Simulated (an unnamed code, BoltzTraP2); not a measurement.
# Band extrema and thermoelectric coefficients of NaAgH2 (invented, CuAu-ordered zincblende type), part 2 of 4

Wanted: the gap, valleys, effective masses and constant-relaxation-time transport of NaAgH2 (invented, CuAu-ordered zincblende type).

unnamed code; DFT PBEsol, scalar-relativistic, plane waves, PAW.

So far, gap on the ground-state mesh (eV): step 2 (a first look on a coarse mesh) 1.23; step 3 (relaxing cell and atoms) 0.976.

**4. Relaxation**

Gaps and masses hang on the geometry, which is therefore relaxed at this level first.

File input.yaml:

```yaml
crystal:
  lattice:
    - [3.2926662922, 0.0, 0.0]
    - [0.0, 3.2926662922, 0.0]
    - [0.0, 0.0, 4.7970214751]
  atoms:
    - { symbol: Na, position: [0.0, 0.0, 0.0] }
    - { symbol: Ag, position: [0.5, 0.5, 0.5] }
    - { symbol: H, position: [0.0, 0.5, 0.3123321404] }
    - { symbol: H, position: [0.5, 0.0, 0.6876678596] }
kpoints:
  mp_grid: { grid: [8, 8, 6] }
hamiltonian:
  xc: pbesol
scf:
  occupations: { method: gaussian, width: 0.02 }
output:
  forces: true
  stress: true
  eigenvalues: true
  write_density: true
  write_potential: true
  elf: true
  volumetric_format: npy
relax:
  adjacent_minimum: "off"
  f_tol: 0.005
  max_steps: 80
  cell: { stress_tol: 0.05 }
```

On the command line:

```bash
> dft run input.yaml --threads 2 --pin off --max-ram 5120MiB --backend cpu --events-out ev --progress --plain --runs-dir out
```

Numbers of over 12 decimals in the logs are rounded to 6 here.

The program printed:

```text
[...]
Crystal: 4 atoms, lattice volume = 52.008 Å³
Basis set: ecut = 420 eV, 1041 PW (Γ), exchange–correlation on 48×48×72 points (8 copies of the dense FFT grid, shifted against one another)
Bands: 19, of which v1, the nominal top of the filled ones, is band 15 counted from 1 (14 counted from 0)
Symmetry: 8 space group operations
[...]
k-points: 60 of 384 (time reversal used)
[...]
SCF iter   1: F=—  HF=-9029.480803 eV  |F-HF|=—  |Δ(HF+E_count)|=         —  Δρ=9.68e-3  dr2=4.47e-2  ethr=1.77e-3  ⟨swp⟩=5.2  Hψ=4811  notcnv=0
[...]
SCF iter   6: F=-9029.469391 eV  HF=-9029.469391 eV  |F-HF|=4.22e-10  |Δ(HF+E_count)|=   5.06e-7  Δρ=7.17e-6  dr2=2.65e-8  ethr=3.33e-10  ⟨swp⟩=9.0  Hψ=8093  notcnv=0
SCF 1 converged in 6 iterations: F = -9029.469391 eV  dr2 = 2.65e-8
  Residual-converged pass: ⟨swp⟩=1.0  Hψ=1380  notcnv=0  max |occ|·‖R‖ = 7.0e-9 eV (tolerance 1.0e-8 eV)  dr2=2.65e-8  dr2_onsite=1.22e-9  max |Δocc| = 5.3e-132
[...]
relax step   1: F+E_penalty+E_count = -9029.46939088 eV  Δ(F+E_penalty+E_count) = +0.000e0 eV  max|allowed force component| = 1.748e-2 eV/Å  Δτ_max = 0.0000 Å  P = -0.105 GPa  Ω = 52.008 Å³  (6 SCF iters, dr2 threshold 1.00e-7 eV, accepted)
Crystal: 4 atoms, lattice volume = 51.909 Å³
Basis set: ecut = 420 eV, 1039 PW (Γ), exchange–correlation on 48×48×72 points (8 copies of the dense FFT grid, shifted against one another)
[...]
SCF iter   5: F=-9029.469821 eV  HF=-9029.469821 eV  |F-HF|=8.93e-9  |Δ(HF+E_count)|=   1.10e-7  Δρ=1.03e-5  dr2=3.59e-8  ethr=5.98e-10  ⟨swp⟩=6.3  Hψ=6717  notcnv=0
SCF 2 converged in 5 iterations: F = -9029.469821 eV  dr2 = 3.59e-8
relax step   2: F+E_penalty+E_count = -9029.46982076 eV  Δ(F+E_penalty+E_count) = -4.299e-4 eV  max|allowed force component| = 3.460e-3 eV/Å  Δτ_max = 0.0055 Å  P = +0.023 GPa  Ω = 51.909 Å³  energy of the carried Pulay correction = +5.123e-5 eV  (5 SCF iters, dr2 threshold 1.79e-7 eV, accepted)
Crystal: 4 atoms, lattice volume = 51.949 Å³
[...]
SCF iter   5: F=-9029.469985 eV  HF=-9029.469985 eV  |F-HF|=5.31e-10  |Δ(HF+E_count)|=   5.40e-8  Δρ=2.70e-6  dr2=2.34e-9  ethr=7.52e-11  ⟨swp⟩=5.9  Hψ=6524  notcnv=0
SCF 3 converged in 5 iterations: F = -9029.469985 eV  dr2 = 2.34e-9
relax step   3: F+E_penalty+E_count = -9029.46998462 eV  Δ(F+E_penalty+E_count) = -1.639e-4 eV  max|allowed force component| = 3.680e-3 eV/Å  Δτ_max = 0.0056 Å  P = +0.027 GPa  Ω = 51.949 Å³  energy of the carried Pulay correction = +3.039e-5 eV  (5 SCF iters, dr2 threshold 2.26e-8 eV, accepted)
Basis set: ecut = 420 eV, 1039 PW (Γ), exchange–correlation on 48×48×64 points (8 copies of the dense FFT grid, shifted against one another)
[...]
SCF iter   5: F=-9029.469956 eV  HF=-9029.469956 eV  |F-HF|=2.18e-11  |Δ(HF+E_count)|=  4.91e-10  Δρ=1.63e-7  dr2=7.35e-12  ethr=1.00e-12  ⟨swp⟩=6.0  Hψ=5034  notcnv=0
SCF 4 converged in 5 iterations: F = -9029.469956 eV  dr2 = 7.35e-12
relax step   4: F+E_penalty+E_count = -9029.46995589 eV  Δ(F+E_penalty+E_count) = +2.873e-5 eV  max|allowed force component| = 3.679e-3 eV/Å  Δτ_max = 0.0000 Å  P = +0.027 GPa  Ω = 51.949 Å³  stress off target by 4.88e-2 GPa  SCF on the basis re-selected at this cell (its energy is not comparable with the rows above)  (5 SCF iters)
basis re-selected at this cell: Δ(F+E_penalty+E_count) = +2.873e-5 eV, ΔP = +0.001 GPa vs the last step (what re-selecting the basis moved, of the pressure what is left beyond the Pulay correction that the steps carried, after the strain that the cell walked since its last selection, with what the two solves' SCF thresholds leave and, on support functions, any second-order correction that the steps lacked; it is no measure of the basis error at this ecutwfc). The dense FFT grid was sized anew with the basis: this SCF ran on 24×24×32 points, the steps before it on 24×24×36, so part of this shift can come from that change (see relax.cell in the input reference). [rest of the remark cut]
SCF converged after 5 iterations
Free energy (F): -9029.469956 eV
[...]
Internal energy: -9029.469956 eV  (E = F + TS)
E sigma→0 (E₀):  -9029.469956 eV
Fermi energy:    6.857859 eV
[...]
--- Forces (eV/Å), atoms counted from 1 ---
  atom   1  Na    -0.00000000     0.00000000     0.00000000
  atom   2  Ag    -0.00000000     0.00000000     0.00000000
  atom   3  H      0.00000000     0.00000000    -0.00367946
  atom   4  H      0.00000000     0.00000000     0.00367946
  max |Σ_I F_I| component: 6.23e-16 eV/Å
--- Stress (GPa, compression-positive) ---
        0.048821       0.000000      -0.000000
        0.000000       0.048821       0.000000
       -0.000000       0.000000      -0.016196
  P = ⅓ Tr σ = 0.0271 GPa (0.271 kbar)
--- Band table (eV; the first three rows and the last of 60) ---
  k-point 0: bands = [... 11 lower, 2.7754, 2.7754, 3.1577, 5.5670, 10.3036, 14.1462, 14.4464, 15.0708]
  k-point 1: bands = [... 11 lower, 2.7717, 2.7717, 3.1580, 5.0343, 10.8846, 13.7507, 14.9885, 15.2114]
  k-point 2: bands = [... 11 lower, 2.7642, 2.7642, 3.1585, 4.0798, 11.8370, 13.2568, 15.5524, 15.5524]
  k-point 59: bands = [... 11 lower, 2.9314, 3.3317, 5.4325, 5.4325, 9.9968, 10.2178, 11.8327, 11.8327]
--- Relaxed structure (3 steps of the walk, 3 accepted, 1 SCFs on fresh bases) ---
[...]
cell:  # Å, volume = 51.9492 Å³
    - [3.305011, 0.0, 0]
    - [0.0, 3.305011, 0.0]
    - [0, 0.0, 4.755905]
  atoms:
    - { symbol: Na, position: [0, 0.0, 0] }
    - { symbol: Ag, position: [0.5, 0.5, 0.5] }
    - { symbol: H, position: [0, 0.5, 0.314649] }
    - { symbol: H, position: [0.5, 0.0, 0.685351] }
```

It took 11 s on 2 threads of Arm Neoverse V2, shared host; peak memory 0.38 GiB.

Relaxation path:

| step | energy less that of the first step (eV) | largest force component (eV/Å) | pressure (GPa) | volume (Å³) |
| --- | --- | --- | --- | --- |
| 1 | 0.0000 | 0.0175 | -0.11 | 52.01 |
| 2 | -0.0004 | 0.0035 | 0.02 | 51.91 |
| 3 | -0.0006 | 0.0037 | 0.03 | 51.95 |
| 4* | -0.0006 | 0.0037 | 0.03 | 51.95 |

Relaxation steps marked * repeat the geometry before them on a plane-wave basis chosen anew for their cell, so energy and pressure can jump there.

The run keeps the 8 symmetry operations that it works with, so distortions that break them were not tested.

| conventional cell, symmetrised | before | after | change |
| --- | --- | --- | --- |
| a (Å) | 3.293 | 3.305 | +0.4 % |
| b (Å) | 3.293 | 3.305 | +0.4 % |
| c (Å) | 4.797 | 4.756 | -0.9 % |
| volume (Å³/atom) | 13.00 | 12.99 | -0.1 % |

The atoms that moved most (Å, as changes of fractional coordinates times the final cell):

| atom | dx | dy | dz | length |
| --- | --- | --- | --- | --- |
| H4 | 0.000 | 0.000 | -0.011 | 0.011 |
| H3 | 0.000 | 0.000 | 0.011 | 0.011 |

Final coordinates:

```cif
data_structure
_symmetry_space_group_name_H-M 'P 1'
_symmetry_Int_Tables_number 1
_cell_length_a 3.3050
_cell_length_b 3.3050
_cell_length_c 4.7559
_cell_angle_alpha 90.000
_cell_angle_beta 90.000
_cell_angle_gamma 90.000
_cell_volume 51.95
loop_
_atom_site_label
_atom_site_type_symbol
_atom_site_fract_x
_atom_site_fract_y
_atom_site_fract_z
_atom_site_occupancy
Na1 Na 0.00000 0.00000 0.00000 1
Ag2 Ag 0.50000 0.50000 0.50000 1
H3 H 0.00000 0.50000 0.31465 1
H4 H 0.50000 0.00000 0.68535 1
```

Numbers from this step:

| Item | Value |
| --- | --- |
| free energy | -9029.4700 eV |
| pressure | 0.02715 GPa |
| energy per atom | -2257.3675 eV |
| volume per atom | 12.99 Å³ |
| VBM k | 0.25, 0.25, 0 |
| gap on the ground-state mesh | 0.6436 eV |
| direct gap on the ground-state mesh | 2.493 eV |

Valence density in the ac plane at fractional y = 0.000, with atoms of Na and H within 0.2 Å of it. It is the smooth field of the valence electrons, not physical close to the nuclei.

Ten steps, logarithmic in the rise over the least value, from '_' (0 e/Å³) to '@' (21 e/Å³):
```
@@@@##==..________________..==##@@
%%##**--..________________..--**##
++==--..____________________..--==
::....______............______....
__________......::::......________
__________..::::----::::..________
__________..::--====--::..________
__________..::--====--::..________
__________..::::----::::..________
__________....::::::::....________
____________............__________
______________........____________
__________________________________
__________________________________
__________________________________
__________________________________
__________________________________
__________________________________
__________________________________
::....________________________....
++==--..____________________..--==
%%##**--..________________..--**##
@@@@##==..________________..==##@@
@@@@%%++::________________::++%%@@
```
Columns run along a (3.3 Å), rows up along c (4.8 Å). Atoms in or near the plane, at fractional coordinates: Na at (0.00, 0.00), H at (0.50, 0.69).

Electrostatic potential energy in the ac plane at fractional y = 0.000, with atoms of Na and H within 0.2 Å of it. With pseudopotentials it is smooth inside the atoms' cores, unlike the true potential.

Values in eV, 20 rows by 14 columns, each cell a mean:
```
-49 -45 -26  -4   4   7   8   8   8   6   3  -7 -31 -47
-38 -28 -11   1   5   8   8   9   8   7   5  -1 -13 -31
 -9  -5   0   4   7   8   8   8   8   8   6   4   0  -6
  3   4   5   7   8   7   6   5   7   7   8   7   5   4
  7   7   8   8   8   5  -7 -14  -4   6   8   8   8   7
  9   9   9   9   8  -2 -29 -44 -25   3   8   9   9   9
 10  10  10  10   8   0 -24 -37 -20   4   9  10  10  10
 11  11  11  10   9   6  -3  -9  -1   7   9  10  11  11
 11  11  11  11  10   8   7   6   7   9  10  11  11  11
 11  11  11  11  10   9   9   9   9  10  10  11  11  11
 11  11  11  11  10  10  10  10  10  10  10  11  11  11
 11  11  11  10  10  10  10  10  10  10  10  10  11  11
 10  10  10  10  10  10  10  10  10  10  10  10  10  10
  9   9   9  10  10  10  10  10  10  10  10  10   9   9
  8   8   8   9   9   9  10  10  10   9   9   9   8   8
  4   4   6   7   8   9   9   9   9   9   8   7   5   4
 -6  -3   1   5   7   8   9   9   9   8   6   4   1  -4
-33 -24  -9   1   5   7   8   8   8   7   5   0 -11 -26
-49 -43 -24  -4   4   7   8   8   8   6   3  -6 -28 -45
-49 -49 -33  -7   3   7   8   8   8   6   2 -10 -38 -49
```
Columns run along a (3.3 Å; values clipped at the 3rd and 97th percentile), rows up along c (4.8 Å). Atoms in or near the plane, at fractional coordinates: Na at (0.00, 0.00), H at (0.50, 0.69).

ELF in the ac plane at fractional y = 0.000, with atoms of Na and H within 0.2 Å of it. It is the smooth field of the valence electrons, not physical close to the nuclei.

Ten even steps from '0' (0.0) to '9' (1.0):
```
23563000220003653
55641002552001465
65410027887200145
32100169999610012
00001699999961000
00015899999985100
00037999999997300
00137999999997310
00135899999985310
00024678998764200
00012356666532100
00001223333221000
00001112222111000
00000111111110000
00000011111100000
00000011111100000
00000001111000000
00000000000000000
00000000000000000
33100000000000013
66520000000000256
55652000000002565
23563000000003653
12563000000003652
```
Columns run along a (3.3 Å), rows up along c (4.8 Å). Atoms in or near the plane, at fractional coordinates: Na at (0.00, 0.00), H at (0.50, 0.69).

**5. Tighter thresholds**

The runs that follow take small differences, which need a base closer to rest than an ordinary relaxation gives.

File input.yaml:

```yaml
crystal:
  lattice:
    - [3.3050109462, 0.0, 0.0]
    - [0.0, 3.3050109462, 0.0]
    - [0.0, 0.0, 4.7559048772]
  atoms:
    - { symbol: Na, position: [0.0, 0.0, 0.0] }
    - { symbol: Ag, position: [0.5, 0.5, 0.5] }
    - { symbol: H, position: [0.0, 0.5, 0.3146490132] }
    - { symbol: H, position: [0.5, 0.0, 0.6853509868] }
kpoints:
  mp_grid: { grid: [8, 8, 6] }
hamiltonian:
  xc: pbesol
scf:
  occupations: { method: fixed }
output:
  forces: true
  stress: true
  eigenvalues: true
relax:
  adjacent_minimum: "off"
  f_tol: 0.001
  max_steps: 60
  cell: { stress_tol: 0.01 }
```

The program printed:

```text
[...]
Crystal: 4 atoms, lattice volume = 51.949 Å³
Basis set: ecut = 420 eV, 1039 PW (Γ), exchange–correlation on 48×48×64 points (8 copies of the dense FFT grid, shifted against one another)
Bands: 19, of which v1, the nominal top of the filled ones, is band 15 counted from 1 (14 counted from 0)
Symmetry: 8 space group operations
[...]
k-points: 60 of 384 (time reversal used)
[...]
--- Relaxed structure (4 steps of the walk, 4 accepted, 1 SCFs on fresh bases) ---
[...]
cell:  # Å, volume = 51.9742 Å³
    - [3.308223, 0.0, 0]
    - [0.0, 3.308223, 0.0]
    - [0, 0.0, 4.748959]
  atoms:
    - { symbol: Na, position: [0, 0.0, 0.0] }
    - { symbol: Ag, position: [0.5, 0.5, 0.5] }
    - { symbol: H, position: [0, 0.5, 0.314671] }
    - { symbol: H, position: [0.5, 0.0, 0.685329] }
[key lines of the parts left out:]
SCF converged after 5 iterations
Free energy (F): -9029.469983 eV
Fermi energy:    6.528898 eV
P = ⅓ Tr σ = -0.0004 GPa (-0.004 kbar)
```

The job ended after 12 s (2 threads; peak memory 0.37 GiB).

The steps of the relaxation:

| step | energy less that of the first step (eV) | largest force component (eV/Å) | pressure (GPa) | volume (Å³) |
| --- | --- | --- | --- | --- |
| 1 | 0.0000 | 0.0037 | 0.03 | 51.95 |
| 2 | 0.0000 | 0.0010 | 0.00 | 51.97 |
| 3 | 0.0000 | 0.0009 | 0.00 | 51.97 |
| 4 | 0.0000 | 0.0001 | 0.00 | 51.97 |
| 5* | 0.0000 | 0.0001 | 0.00 | 51.97 |

Relaxation steps marked * repeat the geometry before them on a plane-wave basis chosen anew for their cell, so energy and pressure can jump there.

Forces are held to the 8 operations that the run works with; a distortion that breaks them can't arise in this run.

| conventional cell, symmetrised | before | after | change |
| --- | --- | --- | --- |
| a (Å) | 3.305 | 3.308 | +0.1 % |
| b (Å) | 3.305 | 3.308 | +0.1 % |
| c (Å) | 4.756 | 4.749 | -0.1 % |
| volume (Å³/atom) | 12.99 | 12.99 | +0.0 % |

Numbers from this step:

```
pressure                            : -4.48e-4 GPa
direct gap on the ground-state mesh : 2.490 eV
```

**6. Bands over the whole zone**

A mesh of 18×18×12 points at fixed density shows where the extrema lie and feeds the interpolation.

File input.yaml:

```yaml
crystal:
  lattice:
    - [3.3082228883, 0.0, 0.0]
    - [0.0, 3.3082228883, 0.0]
    - [0.0, 0.0, 4.7489589068]
  atoms:
    - { symbol: Na, position: [0.0, 0.0, 0.0] }
    - { symbol: Ag, position: [0.5, 0.5, 0.5] }
    - { symbol: H, position: [0.0, 0.5, 0.3146705258] }
    - { symbol: H, position: [0.5, 0.0, 0.6853294742] }
kpoints:
  mp_grid: { grid: [8, 8, 6] }
  band_path:
    path:
      - [[0.0, 0.0, 0.0], [0.0, 0.5, 0.0], [0.5, 0.5, 0.0], [0.0, 0.0, 0.0], [0.0, 0.0, 0.5], [0.0, 0.5, 0.5], [0.5, 0.5, 0.5], [0.0, 0.0, 0.5]]
      - [[0.0, 0.5, 0.0], [0.0, 0.5, 0.5]]
      - [[0.5, 0.5, 0.0], [0.5, 0.5, 0.5]]
    npoints: 8
hamiltonian:
  xc: pbesol
scf:
  occupations: { method: gaussian, width: 0.01 }
  n_extra_bands: 10
output:
  eigenvalues: true
  boltztrap: { nscf_kmesh: [18, 18, 12] }
checkpoint:
  read: start.run
  write: ck
  compress: false
  write_wavefunctions: false
  write_every: 100000
```

The program printed:

```text
Warning: checkpoint.read: basis.xc_grid differs: saved 2, current 1 (points along each axis for each point of the dense box; where the key is left out runs that use forces, runs that use the stress, dielectric runs by a finite field, finite-displacement phonons, runs of phonons.displacement_patterns under a GGA or a meta-GGA, phonons by method: dfpt, dielectric runs by the response, runs on support functions, runs on [...]
[...]
Crystal: 4 atoms, lattice volume = 51.974 Å³
Basis set: ecut = 420 eV, 1039 PW (Γ)
Bands: 25, of which v1, the nominal top of the filled ones, is band 15 counted from 1 (14 counted from 0)
Symmetry: 8 space group operations
[...]
k-points: 60 of 384 (time reversal used)
[...]
SCF iter   2: F=-9029.469969 eV  HF=-9029.469969 eV  |F-HF|=0.00e0  |Δ(HF+E_count)|=   2.35e-9  Δρ=3.84e-7  dr2=5.13e-11  ethr=1.00e-12  ⟨swp⟩=4.3  Hψ=4474  notcnv=0
SCF 1 converged in 2 iterations: F = -9029.469969 eV  dr2 = 5.13e-11
[...]
NSCF: frozen V_eff on 75 k-points
[...]
SCF converged after 2 iterations
Free energy (F): -9029.469969 eV
[...]
Internal energy: -9029.469969 eV  (E = F + TS)
E sigma→0 (E₀):  -9029.469969 eV
Fermi energy:    6.850754 eV
[...]
--- Band table (eV; the first three rows and the last of 60) ---
  k-point 0: bands = [... 11 lower, 2.7689, 2.7689, 3.1494, 5.5769, 10.3199, 14.1263, 14.4392, 15.0418, ... 6 higher]
  k-point 1: bands = [... 11 lower, 2.7651, 2.7651, 3.1496, 5.0421, 10.8984, 13.7376, 14.9781, 15.1832, ... 6 higher]
  k-point 2: bands = [... 11 lower, 2.7575, 2.7575, 3.1501, 4.0837, 11.8422, 13.2440, 15.5260, 15.5260, ... 6 higher]
  k-point 59: bands = [... 11 lower, 2.9257, 3.3218, 5.4206, 5.4206, 9.9771, 10.2064, 11.8224, 11.8224, ... 6 higher]
```

It took 18 s on 2 threads; peak memory 0.45 GiB; 36 s of CPU time.

Electronic bands along the path, in eV, zero at the Fermi level of the run; v1 is the highest filled band, c1 the lowest empty one:

| point | v4 | v3 | v2 | v1 | c1 | c2 | c3 | c4 |
| --- | --- | --- | --- | --- | --- | --- | --- | --- |
| Γ | -4.08 | -4.08 | -3.70 | -1.27 | 3.47 | 7.28 | 7.59 | 8.19 |
| halfway | -4.30 | -4.05 | -3.89 | -0.69 | 3.17 | 4.20 | 6.61 | 9.20 |
| X | -4.07 | -4.02 | -2.90 | -2.33 | 2.20 | 5.11 | 6.35 | 6.48 |
| halfway | -4.25 | -4.12 | -2.29 | -2.11 | 3.12 | 5.41 | 6.00 | 7.08 |
| M | -4.08 | -3.53 | -1.72 | -1.72 | 1.82 | 5.30 | 7.39 | 7.44 |
| halfway | -4.33 | -4.26 | -3.95 | -0.32 | 3.91 | 4.40 | 5.11 | 6.48 |
| Γ | -4.08 | -4.08 | -3.70 | -1.27 | 3.47 | 7.28 | 7.59 | 8.19 |
| halfway | -4.09 | -4.09 | -3.70 | -2.29 | 4.54 | 6.64 | 8.49 | 8.49 |
| Z | -4.10 | -4.10 | -3.70 | -3.31 | 5.47 | 6.07 | 8.90 | 8.90 |
| halfway | -4.07 | -4.03 | -3.89 | -2.23 | 2.85 | 4.67 | 8.04 | 10.09 |
| R | -4.05 | -4.04 | -2.40 | -2.19 | 0.32 | 2.64 | 9.12 | 9.87 |
| halfway | -4.25 | -3.94 | -1.88 | -1.81 | 1.30 | 3.39 | 6.01 | 7.82 |
| A | -3.92 | -3.53 | -1.43 | -1.43 | 3.13 | 3.36 | 4.97 | 4.97 |
| halfway | -4.30 | -4.12 | -3.67 | -1.38 | 2.56 | 4.74 | 5.88 | 7.31 |
| Z | -4.10 | -4.10 | -3.70 | -3.31 | 5.47 | 6.07 | 8.90 | 8.90 |
| jump to X | -4.07 | -4.02 | -2.90 | -2.33 | 2.20 | 5.11 | 6.35 | 6.48 |
| halfway | -4.07 | -4.03 | -2.66 | -2.27 | 1.15 | 3.51 | 7.98 | 8.43 |
| R | -4.05 | -4.04 | -2.40 | -2.19 | 0.32 | 2.64 | 9.12 | 9.87 |
| jump to M | -4.08 | -3.53 | -1.72 | -1.72 | 1.82 | 5.30 | 7.39 | 7.44 |
| halfway | -4.01 | -3.53 | -1.58 | -1.58 | 2.14 | 5.30 | 5.59 | 5.75 |
| A | -3.92 | -3.53 | -1.43 | -1.43 | 3.13 | 3.36 | 4.97 | 4.97 |

The electronic bands as a text plot (rows in eV, shown from -4.8 to 5.0 only):

```
    4.8 |                           +         ++   +           +
    4.4 |  ++           ++++    +            +    +  ++  +
    4.0 |  +            +++ +  +     ++      +   +
    3.5 |++                  ++             + +++   +     +     +
    3.1 |   +     ++   +               +   +  ++
    2.7 |        +                      +++     +  +       ++   +
    2.3 |    ++++     +                      +   +             +
    1.9 |           ++                +           +      +   ++
    1.5 |
    1.1 |                              +    +             +
    0.7 |                                 ++               +
    0.3 |                               ++                  +
   -0.1 |                **
   -0.5 |   *           *  *
   -0.9 | **           *    *                    **
   -1.3 |*   *        *      **               ***  *           **
   -1.8 |     *     **         *      ***  ***  *            **
   -2.2 |      *****  *         *        ***        *    ****
   -2.6 |       **                   *           *   **   ***
   -3.0 |      *       *         *  *   *              * *
   -3.4 |     *      *            **   *       *  *     *    ****
   -3.8 |*****      * *****************   ******** ******      **
   -4.2 |************************************     *************
   -4.6 |****     *******  ******           ******* *        ****
         Γ     X     M        Γ   Z      R     A       Z|X R|M  A
```

On this path the gap is indirect, 0.64 eV, with the valence top between M and Γ and the conduction bottom at R. The least direct gap is 2.19 eV.

[end of part 2 of 4]

[Launcher and loader lines and one remark on files are left out of these logs.]

[Logs are printed without paths, hosts, clocks, repeated set-up lines and the standing remarks that a program may print on its own settings, such as how far it seeks lower states.]

[Hosts, paths, dates, database ids (printed as entryN), source tags and the programs' standing remarks are cut or masked in the printed files.]
